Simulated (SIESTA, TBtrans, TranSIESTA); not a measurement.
# Green-function transport: two Nb(100) faces with their outer planes 4.3 Å apart, part 3 of 3

Aim: the current through two Nb(100) faces with their outer planes 4.3 Å apart as the bias grows, with the potential solved under bias. The current runs along the third cell vector; the first and last atoms are layers of the leads.

SIESTA 5.4.2, TranSIESTA 5.4.2 and TBtrans 5.4.2; PBE, numerical atomic orbitals (DZP), PseudoDojo norm-conserving files converted to PSML; Green functions with half-infinite leads (the session's first sound run).

So far, conductance (G₀): step 4 (transmission at zero bias, case first run) 0.381. Also open channels of the lead: step 4 2.68.

**6. Self-consistent junction, 0 V: bulk = false, negf = false and bias = [0]**

This step: PBE, numerical atomic orbitals (DZP), PseudoDojo norm-conserving files converted to PSML; periodic run of the junction (SIESTA 5.4.2).

Changed here: bulk no, periodic cell. Taking the junction's own Hamiltonian in the lead layers tests how bulk-like they are.

The input, DEV.fdf:

```
SystemLabel DEV
NumberOfAtoms 12
NumberOfSpecies 1
%block ChemicalSpeciesLabel
  1 41 Nb
%endblock ChemicalSpeciesLabel
LatticeConstant 1.0 Ang
%block LatticeVectors
  3.320000 0.000000 0.000000
  0.000000 3.320000 0.000000
  0.000000 0.000000 22.560000
%endblock LatticeVectors
AtomicCoordinatesFormat Ang
%block AtomicCoordinatesAndAtomicSpecies
  0.000000 0.000000 0.830000 1
  1.660000 1.660000 2.490000 1
  0.000000 0.000000 4.150000 1
  1.660000 1.660000 5.810000 1
  0.000000 0.000000 7.470000 1
  1.660000 1.660000 9.130000 1
  0.000000 0.000000 13.430000 1
  1.660000 1.660000 15.090000 1
  0.000000 0.000000 16.750000 1
  1.660000 1.660000 18.410000 1
  0.000000 0.000000 20.070000 1
  1.660000 1.660000 21.730000 1
%endblock AtomicCoordinatesAndAtomicSpecies
XC.Functional GGA
XC.Authors PBE
PAO.BasisSize DZP
PAO.EnergyShift 0.01 Ry
PAO.SplitNorm 0.15
Mesh.Cutoff 300 Ry
ElectronicTemperature 300 K
Spin non-polarized
MaxSCFIterations 200
SCF.MustConverge true
SCF.DM.Tolerance 0.0001
SCF.H.Tolerance 0.001 eV
SCF.Mixer.Method Pulay
SCF.Mixer.Weight 0.05
SCF.Mixer.History 10
WriteMullikenPop 1
%block kgrid.MonkhorstPack
  8 0 0 0.0
  0 8 0 0.0
  0 0 2 0.0
%endblock kgrid.MonkhorstPack
%block TS.Elecs
  Left
  Right
%endblock TS.Elecs
%block TS.Elec.Left
  HS ELEC.TSHS
  chemical-potential Left
  semi-inf-direction -A3
  electrode-position 1
  bulk false
  Eta 0.0001 eV
  Out-of-core true
  tbt.Out-of-core false
%endblock TS.Elec.Left
%block TS.Elec.Right
  HS ELEC.TSHS
  chemical-potential Right
  semi-inf-direction +A3
  electrode-position end -1
  bulk false
  Eta 0.0001 eV
  Out-of-core true
  tbt.Out-of-core false
%endblock TS.Elec.Right
%block TS.ChemPots
  Left
  Right
%endblock TS.ChemPots
%block TS.ChemPot.Left
  mu V/2
  contour.eq
    begin
      C-Left
      T-Left
    end
%endblock TS.ChemPot.Left
%block TS.Contour.C-Left
  part circle
  from -80.0 eV + V/2 to -10 kT + V/2
  points 40
  method g-legendre
%endblock TS.Contour.C-Left
%block TS.Contour.T-Left
  part tail
  from prev to inf
  points 10
  method g-fermi
%endblock TS.Contour.T-Left
%block TS.ChemPot.Right
  mu -V/2
  contour.eq
    begin
      C-Right
      T-Right
    end
%endblock TS.ChemPot.Right
%block TS.Contour.C-Right
  part circle
  from -80.0 eV - V/2 to -10 kT - V/2
  points 40
  method g-legendre
%endblock TS.Contour.C-Right
%block TS.Contour.T-Right
  part tail
  from prev to inf
  points 10
  method g-fermi
%endblock TS.Contour.T-Right
TS.Elecs.Neglect.Principal true
TS.Contours.Eq.Pole 2.5 eV
%block TS.Contours.nEq
  neq
%endblock TS.Contours.nEq
%block TS.Contour.nEq.neq
  part line
  from -|V|/2 - 5 kT to |V|/2 + 5 kT
  delta 0.02 eV
  method mid-rule
%endblock TS.Contour.nEq.neq
Diag.ParallelOverK true
SaveElectrostaticPotential true
DM.UseSaveDM true
SolutionMethod diagon
TS.HS.Save true
```

On the command line:

```console
> OMP_NUM_THREADS=1 mpirun -n 4 siesta DEV.fdf > main.v0.scf0.out
```

What it wrote:

```text
[...]
initatomlists: Number of atoms, orbitals, and projectors:     12   228   216
siesta: k-grid: Number of k-points = 77
Attempting to read DM from file... Failed...
InitMesh: MESH = 36 x 36 x 240 = 311040
[...]
iscf     Eharris(eV)        E_KS(eV)     FreeEng(eV)     dDmax    Ef(eV) dHmax(eV)
[...]
scf:   23   -20326.634878   -20326.634862   -20326.676187  0.000058 -3.952635  0.004239
   scf:   24   -20326.634872   -20326.634867   -20326.676188  0.000078 -3.952895  0.002299
   scf:   25   -20326.634871   -20326.634869   -20326.676189  0.000132 -3.952971  0.001174
   scf:   26   -20326.634870   -20326.634870   -20326.676189  0.000018 -3.953007  0.000519
[...]
SCF Convergence by DM+H criterion
max |DM_out - DM_in|         :     0.0000178019
max |H_out - H_in|      (eV) :     0.0005185339
SCF cycle converged after 26 iterations
siesta:         Total =  -20326.634870
siesta:         Fermi =      -3.953007
Job completed
```

The job ended after 62 s (4 MPI ranks of Arm Neoverse V1, shared host; peak memory 0.96 GiB).

Numbers from this step:

| Quantity | Value |
| --- | --- |
| free energy | -20326.6762 eV |
| Fermi energy | -3.953 eV |

**7. T(E) at 0 V: bulk = false, negf = false and bias = [0]**

This step: PBE, numerical atomic orbitals (DZP), PseudoDojo norm-conserving files converted to PSML; Hamiltonian of the periodic cell between leads' self-energies (TBtrans 5.4.2).

The input, TBT.fdf:

```
TS.Voltage 0 eV
TBT.HS DEV.TSHS
%block TBT.k
  16 0 0 0.0
  0 16 0 0.0
  0 0 1 0.0
%endblock TBT.k
%block TBT.Contour.line
  from -1.02 eV to 1.02 eV
  delta 0.04 eV
  method mid-rule
%endblock TBT.Contour.line
TBT.T.Bulk true
TBT.DOS.Gf true
TBT.T.Eig 0
TBT.Elecs.Eta 0.0001 eV
%include DEV.fdf
```

On the command line:

```console
> OMP_NUM_THREADS=1 mpirun -n 4 tbtrans TBT.fdf > main.v0.tbt0.out
```

What it wrote:

```text
[set-up: chosen lines alone; mixer, timer, moment and ruler lines and repeats of a warning are left out throughout]
                           *  WELCOME TO TBtrans  *
reinit: Reading from file TBT.fdf
reinit: System Label: DEV
tbt: Number of transport k-points = 130
tbt: Electronic temperature (reference)             =  300.0000 K
tbt: No applied bias
tbt:           >> Electrodes <<
tbt: >> Left
tbt:   Chemical shift                               =    0.000000 eV
tbt:   Electronic temperature                       =  300.000000 K
[...]
tbt:   Chemical shift                               =    0.000000 eV
tbt:   Electronic temperature                       =  300.000000 K
tbt:   Electrode self-energy imaginary Eta          =  0.1000E-03 eV
ts:              >> TBtrans contour <<
 Left principal cell is perfect!
 Right principal cell is perfect!
Region (4): [A]-device
  [ 5 -- 8 ]
  [ 1 -- 4 ]
  [ 5 -- 7 ]
  [ 9 -- 12 ]
  [ 6 -- 8 ]
Region (3): [TRI] device region
tbt: [memory] sum of electrode and sparse: 7.516 MB
tbt: Estimated file size of DEV.TBT.nc: 5.850 MB
[...]
Currents (ensure entire Fermi function window):
Left -> Right, V [V] / I [A]:  0.00000     V /  0.00000     A
Left -> Right, V [V] / P [W]:  0.00000     V /  0.00000     W
```

Run time: 92 s. Hardware: 4 MPI ranks; peak memory 0.2 GiB.

This step gave:

* transmission at the Fermi level: 0.3782
* conductance: 0.3849 G₀
* conductance per area: 2.71e14 S/m²

One spin. Transmission against energy, zero at the Fermi level:

```
energy (eV)  transmission
     -1.000         0.197
     -0.920         0.239
     -0.840         0.296
     -0.800         0.240
     -0.720         0.235
     -0.600         0.202
     -0.520         0.169
     -0.440         0.211
     -0.360         0.296
     -0.320         0.270
     -0.240         0.335
     -0.160         0.363
     -0.040         0.370
      0.000         0.378
      0.040         0.399
      0.160         0.488
      0.240         0.405
      0.320         0.325
      0.440         0.264
      0.520         0.255
      0.600         0.303
      0.720         0.249
      0.800         0.267
      0.920         0.225
      1.000         0.220
```

The conductance is 0.385 G0, 1.1 % over that of the case first run. Per area that is a resistance of 0.00370 Ω µm², or 3.18 fΩ m² once the contact resistance of the lead's 2.759 channels (thermal mean) is taken off.

**8. Outcome**

```json
{
 "conductance, first run": "0.381 G₀",
 "conductance, bulk no, periodic cell": "0.385 G₀"
}
```

In words: The zero-bias conductance is 0.381 G0; for this first case no current-voltage curve was obtained, because fewer than two biased runs ended. In the case first run the junction passes 14 % of what the lead's channels allow. The geometry stands as built, unrelaxed; at zero bias the first case bears forces up to 0.84 eV/Å on atoms away from the electrode layers. The transverse mesh and the energy step were not refined, so the conductance is not shown to be converged. TranSIESTA warns that the electrodes have fewer than the 20 k-points along the current that it recommends. Of the session's 7 records, 1 is not shown: repeated electrode runs and relaxations, cycles of the same form as earlier ones, some side tests of settings, or summaries that rest on unsound runs.

[Logs are printed without paths, hosts, clocks, repeated set-up lines and the standing remarks that a program may print on its own settings, such as how far it seeks lower states.]

[Hosts, paths, dates, database ids (printed as entryN), source tags and the programs' standing remarks are cut or masked in the printed files.]

[The hand estimate by Mott's formula is printed only where it lies within 25 % of the full integral.]
